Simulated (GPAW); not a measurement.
# Settings that the conductance of butane-1,4-dithiol between two Pt chains needs

Aim: the cheapest settings that leave the conductance of butane-1,4-dithiol between two Pt chains unchanged.

Calculated with GPAW 26.7.0; GPAW LCAO, PAW setups; Landauer transmission from Green's functions with principal layers (ASE), zero bias.

## 1. The starting structure

The cell holds 28 atoms: 14 Pt, 2 S, 8 H and 4 C. Cell: a = 10.635 Å, b = 9.259 Å, c = 41.579 Å, α = 90.0°, β = 90.0°, γ = 90.0°. Regions: left lead, 7 atoms (7 Pt); channel, 14 atoms (2 S, 8 H and 4 C); right lead, 7 atoms (7 Pt). Vacuum lies along a and b. The structure is stacked along c, and the current runs across the ab planes.

## 2. The reference run

All settings start at ordinary values; they are then varied in turn, with meshes following the cell where its length changes.

run.py reads:

```python
import json
import numpy as np
from ase import Atoms
from ase.transport.calculators import TransportCalculator
from gpaw import GPAW, FermiDirac
from gpaw.lcao.tools import get_lcao_hamiltonian
from scipy.linalg import eigh

# The junction with lead layers at both ends, along the third cell vector
device = Atoms(
    ['Pt', 'Pt', 'Pt', 'Pt', 'Pt', 'Pt', 'Pt', 'S', 'H', 'C', 'H', 'H', 'C', 'H', 'H', 'C', 'H', 'H', 'C', 'H', 'S', 'Pt', 'Pt', 'Pt', 'Pt', 'Pt', 'Pt', 'Pt'],
    positions=[
        [5.31745, 4.62935, 1.20000],
        [5.31745, 4.62935, 3.60000],
        [5.31745, 4.62935, 6.00000],
        [5.31745, 4.62935, 8.40000],
        [5.31745, 4.62935, 10.80000],
        [5.31745, 4.62935, 13.20000],
        [5.31745, 4.62935, 15.60000],
        [4.30101, 3.90718, 17.59194],
        [3.98386, 5.70307, 19.15077],
        [4.13891, 4.62417, 19.25172],
        [6.27102, 4.75775, 19.59905],
        [3.25001, 4.19628, 19.72608],
        [5.38369, 4.33342, 20.08574],
        [5.53962, 3.25001, 20.16481],
        [5.09530, 6.00869, 21.41381],
        [5.25123, 4.92528, 21.49288],
        [7.38491, 5.06241, 21.85255],
        [4.36390, 4.50096, 21.97957],
        [6.49601, 4.63453, 22.32690],
        [6.65105, 3.55563, 22.42785],
        [6.33390, 5.35152, 23.98669],
        [5.31745, 4.62935, 25.97862],
        [5.31745, 4.62935, 28.37862],
        [5.31745, 4.62935, 30.77862],
        [5.31745, 4.62935, 33.17862],
        [5.31745, 4.62935, 35.57862],
        [5.31745, 4.62935, 37.97862],
        [5.31745, 4.62935, 40.37862]],
    cell=[[10.63491, 0.0, 0.0], [0.0, 9.25869, 0.0], [0.0, 0.0, 41.57862]],
    pbc=True)

# One principal layer of the lead: the first 5 atoms of the device
lead = Atoms(
    ['Pt', 'Pt', 'Pt', 'Pt', 'Pt'],
    positions=[
        [5.31745, 4.62935, 1.20000],
        [5.31745, 4.62935, 3.60000],
        [5.31745, 4.62935, 6.00000],
        [5.31745, 4.62935, 8.40000],
        [5.31745, 4.62935, 10.80000]],
    cell=[[10.63491, 0.0, 0.0], [0.0, 9.25869, 0.0], [0.0, 0.0, 12.0]],
    pbc=True)

settings = dict(mode='lcao', basis='dzp', xc='PBE', h=0.2,
                occupations=FermiDirac(0.1), maxiter=250,
                mixer=dict(beta=0.1, nmaxold=8, weight=100.0),
                convergence=dict(density=0.0001))
energies = np.arange(-2, 2 + 1e-9, 0.05)
eta = 0.0001
n1, n2 = 1, 1
# k and -k transmit alike, so half of the mesh across the current serves
mesh = [(i, j) for i in range(n1) for j in range(n2) if (i, j) <= (-i % n1, -j % n2)]
weights = np.array([1 if (i, j) == (-i % n1, -j % n2) else 2 for i, j in mesh]) / (n1 * n2)

# [... helper functions left out ...]
fermi_lead = ground_state(lead, (1, 1, 10), 'lead.txt')
fermi_device = ground_state(device, (1, 1, 2), 'device.txt')
# [... loop over the mesh left out, but for ...]
        # Shift the lead onto the potential of the device's first layer
        shift = ((H[:, 0, 0] - H0[:, 0, 0]) / S0[0, 0]).real.mean()
# [...]
kT = 8.617333e-5 * 77
bias = [0.1, 0.2, 0.5, 1.0, 1.5, 2.0]
# [... integrals and printing left out ...]
```

Started as:

```sh
OMP_NUM_THREADS=1 OPENBLAS_NUM_THREADS=2 python run.py
```

Log:

```text
basis functions: device 496, principal layer 135
Fermi level: lead -4.7741 eV, device -4.5511 eV; lead shifted by 0.0020 eV
largest coupling past the next layer 8.09e-06 eV, largest misfit of the first layer 0.220 eV
  E-E_F (eV)   T (one spin)  [channel counts left out]
    -2.000    1.2654e-01
    -1.950    1.3123e-01
    -1.900    1.3573e-01
    -1.850    1.3978e-01
    -1.800    1.4293e-01
    -1.750    1.4457e-01
    -1.700    1.4383e-01
    -1.650    1.3939e-01
    -1.600    1.2812e-01
    -1.550    1.1010e-01
    -1.500    1.1771e-01
    -1.450    1.1802e-01
    -1.400    1.1613e-01
    -1.350    1.1051e-01
    -1.300    9.9343e-02
    -1.250    7.4448e-02
[...]
1.650    1.8935e-04
     1.700    1.7212e-04
     1.750    1.5694e-04
     1.800    1.4347e-04
     1.850    1.3146e-04
     1.900    1.2069e-04
     1.950    1.1098e-04
     2.000    1.0220e-04
conductance at 77 K: 0.23819 G0 a cell; thermopower 3.769 uV/K
current from the zero-bias T(E) at 0.1 V: 1.8423 uA
current from the zero-bias T(E) at 0.2 V: 3.6732 uA
current from the zero-bias T(E) at 0.5 V: 9.1546 uA
current from the zero-bias T(E) at 1.0 V: 14.077 uA
current from the zero-bias T(E) at 1.5 V: 17.915 uA
current from the zero-bias T(E) at 2.0 V: 20.887 uA
```

Run time: 2.8 min. Hardware: 2 threads of Intel Xeon 6975P-C (Granite Rapids), shared host; peak memory 1.9 GiB.

This step gave:

```
conductance                                    : 0.2382 G₀
thermopower                                    : 3.769 μV/K
largest coupling past the next principal layer : 8.09e-6 eV
largest misfit of the first principal layer    : 0.2205 eV
shift that aligns the lead                     : 0.002020 eV
basis functions of the junction                : 496
basis functions of a principal layer           : 135
transmission at the Fermi level (one spin)     : 0.2385
```

One spin. Transmission, zone mean against energy, zero at the Fermi level:

energy (eV), transmission, zone mean and a bar:
```
    -2.00      0.127 ##########
    -1.85      0.140 ###########
    -1.75      0.145 ############
    -1.70      0.144 ############
    -1.60      0.128 ##########
    -1.45      0.118 ##########
    -1.30      0.099 ########
    -1.15      0.113 #########
    -1.05      0.109 #########
    -0.90      0.152 ############
    -0.75      0.167 ##############
    -0.60      0.166 #############
    -0.50      0.161 #############
    -0.35      0.172 ##############
    -0.25      0.369 ##############################
    -0.20      0.340 ############################
    -0.05      0.261 #####################
     0.00      0.239 ###################
     0.05      0.214 #################
     0.20      0.136 ###########
     0.35      0.054 ####
     0.50      0.043 ###
     0.60      0.038 ###
     0.75      0.008 #
     0.90      0.002 
     1.05      0.001 
     1.15      0.001 
     1.30      0.000 
     1.45      0.000 
     1.60      0.000 
     1.70      0.000 
     1.85      0.000 
     2.00      0.000
```

Not self-consistent under bias; the bias window is split evenly. Table of current through one cell, from the zero-bias transmission by bias:

| bias (V) | current through one cell, from the zero-bias transmission (μA) |
| --- | --- |
| 0.100 | 1.84 |
| 0.200 | 3.67 |
| 0.500 | 9.15 |
| 1.000 | 14.1 |
| 1.500 | 17.9 |
| 2.000 | 20.9 |

Couplings past the next layer reach 8.1e-6 eV, small enough to drop; the matrix elements of the cell's first layer differ from the bulk lead's by up to 0.22 eV. That layer keeps its own values in the calculation, and only beyond it is the lead taken as perfect. The Fermi levels of lead and junction count from different zeros of potential, one for each periodic cell; with both set to zero, the small remaining shift is what aligns them. Without spin-orbit coupling, which is large for these atoms, channel counts and T are those of the scalar-relativistic bands. By hand: G = 0.2382 × 77.48 μS = 18.5 μS, a resistance of 54.2 kΩ; at 0.1 V a linear junction would pass 1.85 μA, and the integral over the bias window gives 1.84 μA. Mott's formula, S = -(π²/3)(k_B²T/e) d ln T/dE, has the prefactor 1.88 μV/K·eV at 77 K; T = 0.2613 at -0.05 eV and 0.2138 at 0.05 eV give a slope of -2.01 per eV and S = 3.78 μV/K, beside 3.77 μV/K from the thermal integral, which interpolates the same grid.

## 3. Varying the energy step: de = 0.2

The thermal integrals interpolate T(E), so the step must resolve what lies within a few kT of the Fermi level.

run.py, as its differences from that of step 2:

```diff
@@ -59,3 +59,3 @@
                 convergence=dict(density=0.0001))
-energies = np.arange(-2, 2 + 1e-9, 0.05)
+energies = np.arange(-2, 2 + 1e-9, 0.2)
 eta = 0.0001
```

Log:

```text
basis functions: device 496, principal layer 135
Fermi level: lead -4.7741 eV, device -4.5511 eV; lead shifted by 0.0020 eV
largest coupling past the next layer 8.09e-06 eV, largest misfit of the first layer 0.220 eV
  E-E_F (eV)   T (one spin)  [channel counts left out]
    -2.000    1.2654e-01
    -1.800    1.4293e-01
    -1.600    1.2812e-01
    -1.400    1.1613e-01
    -1.200    1.0467e-01
    -1.000    1.1499e-01
    -0.800    1.6556e-01
    -0.600    1.6574e-01
    -0.400    1.4785e-01
    -0.200    3.3960e-01
    -0.000    2.3853e-01
     0.200    1.3554e-01
     0.400    4.8473e-02
     0.600    3.8149e-02
     0.800    4.0913e-03
     1.000    1.1652e-03
     1.200    5.5886e-04
     1.400    3.2438e-04
     1.600    2.0901e-04
     1.800    1.4347e-04
     2.000    1.0220e-04
conductance at 77 K: 0.23746 G0 a cell; thermopower 4.291 uV/K
current from the zero-bias T(E) at 0.1 V: 1.8271 uA
current from the zero-bias T(E) at 0.2 V: 3.6313 uA
current from the zero-bias T(E) at 0.5 V: 8.8983 uA
current from the zero-bias T(E) at 1.0 V: 13.675 uA
current from the zero-bias T(E) at 1.5 V: 17.377 uA
current from the zero-bias T(E) at 2.0 V: 20.226 uA
```

Wall time 2.6 min (2 threads); peak memory 1.9 GiB.

This step gave:

```
conductance : 0.2375 G₀
thermopower : 4.291 μV/K
```

One spin. Transmission, zone mean against energy, zero at the Fermi level:

| energy (eV) | transmission, zone mean |
| --- | --- |
| -2.00 | 0.127 |
| -1.80 | 0.143 |
| -1.60 | 0.128 |
| -1.40 | 0.116 |
| -1.20 | 0.105 |
| -1.00 | 0.115 |
| -0.80 | 0.166 |
| -0.60 | 0.166 |
| -0.40 | 0.148 |
| -0.20 | 0.340 |
| 0.00 | 0.239 |
| 0.20 | 0.136 |
| 0.40 | 0.0485 |
| 0.60 | 0.0381 |
| 0.80 | 0.00409 |
| 1.00 | 0.00117 |
| 1.20 | 5.6e-4 |
| 1.40 | 3.2e-4 |
| 1.60 | 2.1e-4 |
| 1.80 | 1.4e-4 |
| 2.00 | 1.0e-4 |

Not self-consistent under bias; the bias window is split evenly. Table of current through one cell, from the zero-bias transmission by bias:

| bias (V) | current through one cell, from the zero-bias transmission (μA) |
| --- | --- |
| 0.100 | 1.83 |
| 0.200 | 3.63 |
| 0.500 | 8.90 |
| 1.000 | 13.7 |
| 1.500 | 17.4 |
| 2.000 | 20.2 |

The conductance, 0.237 G₀, lies 0.3 % below that of the base run.

## 4. Energy step: de = 0.1

run.py, as its differences from that of step 3:

```diff
@@ -59,3 +59,3 @@
                 convergence=dict(density=0.0001))
-energies = np.arange(-2, 2 + 1e-9, 0.2)
+energies = np.arange(-2, 2 + 1e-9, 0.1)
 eta = 0.0001
```

Log:

```text
basis functions: device 496, principal layer 135
Fermi level: lead -4.7741 eV, device -4.5511 eV; lead shifted by 0.0020 eV
largest coupling past the next layer 8.09e-06 eV, largest misfit of the first layer 0.220 eV
  E-E_F (eV)   T (one spin)  [channel counts left out]
    -2.000    1.2654e-01
    -1.900    1.3573e-01
    -1.800    1.4293e-01
    -1.700    1.4383e-01
    -1.600    1.2812e-01
    -1.500    1.1771e-01
    -1.400    1.1613e-01
    -1.300    9.9343e-02
    -1.200    1.0467e-01
    -1.100    1.1130e-01
    -1.000    1.1499e-01
    -0.900    1.5216e-01
    -0.800    1.6556e-01
    -0.700    1.6689e-01
    -0.600    1.6574e-01
    -0.500    1.6066e-01
[...]
1.300    4.1871e-04
     1.400    3.2438e-04
     1.500    2.5780e-04
     1.600    2.0901e-04
     1.700    1.7212e-04
     1.800    1.4347e-04
     1.900    1.2069e-04
     2.000    1.0220e-04
conductance at 77 K: 0.23786 G0 a cell; thermopower 3.862 uV/K
current from the zero-bias T(E) at 0.1 V: 1.8355 uA
current from the zero-bias T(E) at 0.2 V: 3.6598 uA
current from the zero-bias T(E) at 0.5 V: 8.9551 uA
current from the zero-bias T(E) at 1.0 V: 13.776 uA
current from the zero-bias T(E) at 1.5 V: 17.617 uA
current from the zero-bias T(E) at 2.0 V: 20.58 uA
```

It took 2.7 min on 2 threads; peak memory 1.9 GiB.

Numbers from this step:

- conductance: 0.2379 G₀
- thermopower: 3.862 μV/K

One spin. Transmission, zone mean against energy, zero at the Fermi level:

| energy (eV) | transmission, zone mean |
| --- | --- |
| -2.00 | 0.127 |
| -1.90 | 0.136 |
| -1.80 | 0.143 |
| -1.70 | 0.144 |
| -1.60 | 0.128 |
| -1.50 | 0.118 |
| -1.40 | 0.116 |
| -1.20 | 0.105 |
| -1.10 | 0.111 |
| -1.00 | 0.115 |
| -0.90 | 0.152 |
| -0.80 | 0.166 |
| -0.70 | 0.167 |
| -0.60 | 0.166 |
| -0.50 | 0.161 |
| -0.40 | 0.148 |
| -0.30 | 0.233 |
| -0.20 | 0.340 |
| -0.10 | 0.283 |
| 0.00 | 0.239 |
| 0.10 | 0.188 |
| 0.20 | 0.136 |
| 0.30 | 0.0768 |
| 0.40 | 0.0485 |
| 0.50 | 0.0425 |
| 0.60 | 0.0381 |
| 0.70 | 0.0293 |
| 0.80 | 0.00409 |
| 0.90 | 0.00194 |
| 1.00 | 0.00117 |
| 1.10 | 7.8e-4 |
| 1.20 | 5.6e-4 |
| 1.40 | 3.2e-4 |
| 1.50 | 2.6e-4 |
| 1.60 | 2.1e-4 |
| 1.70 | 1.7e-4 |
| 1.80 | 1.4e-4 |
| 1.90 | 1.2e-4 |
| 2.00 | 1.0e-4 |

Not self-consistent under bias; the bias window is split evenly. Current through one cell, from the zero-bias transmission against bias:

| bias (V) | current through one cell, from the zero-bias transmission (μA) |
| --- | --- |
| 0.100 | 1.84 |
| 0.200 | 3.66 |
| 0.500 | 8.96 |
| 1.000 | 13.8 |
| 1.500 | 17.6 |
| 2.000 | 20.6 |

The conductance equals that of the base run to 0.2 %.

## 5. Varying the energy step: de = 0.025

run.py, as its differences from that of step 4:

```diff
@@ -59,3 +59,3 @@
                 convergence=dict(density=0.0001))
-energies = np.arange(-2, 2 + 1e-9, 0.1)
+energies = np.arange(-2, 2 + 1e-9, 0.025)
 eta = 0.0001
```

Log:

```text
basis functions: device 496, principal layer 135
Fermi level: lead -4.7741 eV, device -4.5511 eV; lead shifted by 0.0020 eV
largest coupling past the next layer 8.09e-06 eV, largest misfit of the first layer 0.220 eV
  E-E_F (eV)   T (one spin)  [channel counts left out]
    -2.000    1.2654e-01
    -1.975    1.2889e-01
    -1.950    1.3123e-01
[...]
1.975    1.0648e-04
     2.000    1.0220e-04
conductance at 77 K: 0.23838 G0 a cell; thermopower 3.752 uV/K
current from the zero-bias T(E) at 0.1 V: 1.8444 uA
current from the zero-bias T(E) at 0.2 V: 3.6765 uA
current from the zero-bias T(E) at 0.5 V: 9.1674 uA
current from the zero-bias T(E) at 1.0 V: 14.098 uA
current from the zero-bias T(E) at 1.5 V: 17.951 uA
current from the zero-bias T(E) at 2.0 V: 20.927 uA
```

Elapsed: 3 min, on 2 threads; peak memory 1.9 GiB.

One spin. Table of transmission, zone mean by energy, zero at the Fermi level:

| energy (eV) | transmission, zone mean |
| --- | --- |
| -2.000 | 0.127 |
| -1.800 | 0.143 |
| -1.750 | 0.145 |
| -1.600 | 0.128 |
| -1.400 | 0.116 |
| -1.200 | 0.105 |
| -1.000 | 0.115 |
| -0.800 | 0.166 |
| -0.600 | 0.166 |
| -0.400 | 0.148 |
| -0.250 | 0.369 |
| -0.200 | 0.340 |
| 0.000 | 0.239 |
| 0.200 | 0.136 |
| 0.400 | 0.0485 |
| 0.600 | 0.0381 |
| 0.800 | 0.00409 |
| 1.000 | 0.00117 |
| 1.200 | 5.6e-4 |
| 1.400 | 3.2e-4 |
| 1.600 | 2.1e-4 |
| 1.800 | 1.4e-4 |
| 2.000 | 1.0e-4 |

The conductance equals that of the base run to 0.2 %.

## 6. Varying the energy step: de = 0.0125

run.py, as its differences from that of step 5:

```diff
@@ -59,3 +59,3 @@
                 convergence=dict(density=0.0001))
-energies = np.arange(-2, 2 + 1e-9, 0.025)
+energies = np.arange(-2, 2 + 1e-9, 0.0125)
 eta = 0.0001
```

Log:

```text
basis functions: device 496, principal layer 135
Fermi level: lead -4.7741 eV, device -4.5511 eV; lead shifted by 0.0020 eV
largest coupling past the next layer 8.09e-06 eV, largest misfit of the first layer 0.220 eV
  E-E_F (eV)   T (one spin)  [channel counts left out]
    -2.000    1.2654e-01
    -1.988    1.2772e-01
    -1.975    1.2889e-01
[...]
1.987    1.0431e-04
     2.000    1.0220e-04
conductance at 77 K: 0.23844 G0 a cell; thermopower 3.748 uV/K
current from the zero-bias T(E) at 0.1 V: 1.8448 uA
current from the zero-bias T(E) at 0.2 V: 3.6773 uA
current from the zero-bias T(E) at 0.5 V: 9.1743 uA
current from the zero-bias T(E) at 1.0 V: 14.113 uA
current from the zero-bias T(E) at 1.5 V: 17.965 uA
current from the zero-bias T(E) at 2.0 V: 20.941 uA
```

Run time: 3.5 min. Hardware: 2 threads; peak memory 1.9 GiB.

The conductance equals that of the base run to 0.2 %.

## 7. Convergence in the energy step

The runs and the base run on one axis.

This step: convergence of the conductance (GPAW 26.7.0).

Conductance against energy step:

| energy step (eV) | conductance (G₀) |
| --- | --- |
| 0.0125 | 0.238 |
| 0.0250 | 0.238 |
| 0.0500 | 0.238 |
| 0.1000 | 0.238 |
| 0.2000 | 0.237 |

## 8. Varying the broadening: eta = 1e-06

The broadening keeps the Green's functions finite; too large a value absorbs electrons where channels are open and leaks them where none are.

This step: GPAW LCAO, PAW setups; Landauer transmission from Green's functions with principal layers (ASE), zero bias (GPAW 26.7.0).

run.py, as its differences from that of step 6:

```diff
@@ -59,4 +59,4 @@
                 convergence=dict(density=0.0001))
-energies = np.arange(-2, 2 + 1e-9, 0.0125)
-eta = 0.0001
+energies = np.arange(-2, 2 + 1e-9, 0.05)
+eta = 1e-06
 n1, n2 = 1, 1
```

Log:

```text
basis functions: device 496, principal layer 135
Fermi level: lead -4.7741 eV, device -4.5511 eV; lead shifted by 0.0020 eV
largest coupling past the next layer 8.09e-06 eV, largest misfit of the first layer 0.220 eV
  E-E_F (eV)   T (one spin)  [channel counts left out]
    -2.000    1.2673e-01
    -1.950    1.3143e-01
    -1.900    1.3594e-01
    -1.850    1.4000e-01
    -1.800    1.4316e-01
    -1.750    1.4481e-01
    -1.700    1.4407e-01
    -1.650    1.3963e-01
    -1.600    1.2836e-01
    -1.550    1.1047e-01
    -1.500    1.1797e-01
    -1.450    1.1827e-01
    -1.400    1.1638e-01
    -1.350    1.1075e-01
    -1.300    9.9562e-02
    -1.250    7.4650e-02
[...]
1.650    1.8947e-04
     1.700    1.7223e-04
     1.750    1.5704e-04
     1.800    1.4356e-04
     1.850    1.3154e-04
     1.900    1.2077e-04
     1.950    1.1105e-04
     2.000    1.0226e-04
conductance at 77 K: 0.23883 G0 a cell; thermopower 3.765 uV/K
current from the zero-bias T(E) at 0.1 V: 1.8473 uA
current from the zero-bias T(E) at 0.2 V: 3.6831 uA
current from the zero-bias T(E) at 0.5 V: 9.1807 uA
current from the zero-bias T(E) at 1.0 V: 14.124 uA
current from the zero-bias T(E) at 1.5 V: 17.975 uA
current from the zero-bias T(E) at 2.0 V: 20.957 uA
```

Wall time 2.9 min (2 threads); peak memory 1.9 GiB.

This step gave:

```
conductance                                : 0.2388 G₀
thermopower                                : 3.765 μV/K
transmission at the Fermi level (one spin) : 0.2392
```

One spin. Transmission, zone mean against energy, zero at the Fermi level:

energy (eV), transmission, zone mean and a bar:
```
    -2.00      0.127 ##########
    -1.90      0.136 ###########
    -1.80      0.143 ############
    -1.75      0.145 ############
    -1.70      0.144 ############
    -1.55      0.110 #########
    -1.45      0.118 ##########
    -1.35      0.111 #########
    -1.25      0.075 ######
    -1.15      0.115 #########
    -1.05      0.109 #########
    -0.90      0.153 ############
    -0.80      0.166 #############
    -0.70      0.167 ##############
    -0.60      0.166 #############
    -0.50      0.161 #############
    -0.40      0.149 ############
    -0.25      0.370 ##############################
    -0.15      0.309 #########################
    -0.05      0.262 #####################
     0.00      0.239 ###################
     0.05      0.214 #################
     0.15      0.162 #############
     0.25      0.110 #########
     0.40      0.049 ####
     0.50      0.043 ###
     0.60      0.038 ###
     0.70      0.029 ##
     0.80      0.004 
     0.90      0.002 
     1.05      0.001 
     1.15      0.001 
     1.25      0.000 
     1.35      0.000 
     1.45      0.000 
     1.55      0.000 
     1.70      0.000 
     1.80      0.000 
     1.90      0.000 
     2.00      0.000
```

Not self-consistent under bias; the bias window is split evenly. Table of current through one cell, from the zero-bias transmission by bias:

| bias (V) | current through one cell, from the zero-bias transmission (μA) |
| --- | --- |
| 0.100 | 1.85 |
| 0.200 | 3.68 |
| 0.500 | 9.18 |
| 1.000 | 14.1 |
| 1.500 | 18.0 |
| 2.000 | 21.0 |

The conductance, 0.239 G₀, lies 0.3 % above that of the base run.

(Continued in part 2 of 4.)

[Logs are printed without paths, hosts, clocks, repeated set-up lines and the standing remarks that a program may print on its own settings, such as how far it seeks lower states.]

[Hosts, paths, dates, database ids (printed as entryN), source tags and the programs' standing remarks are cut or masked in the printed files.]
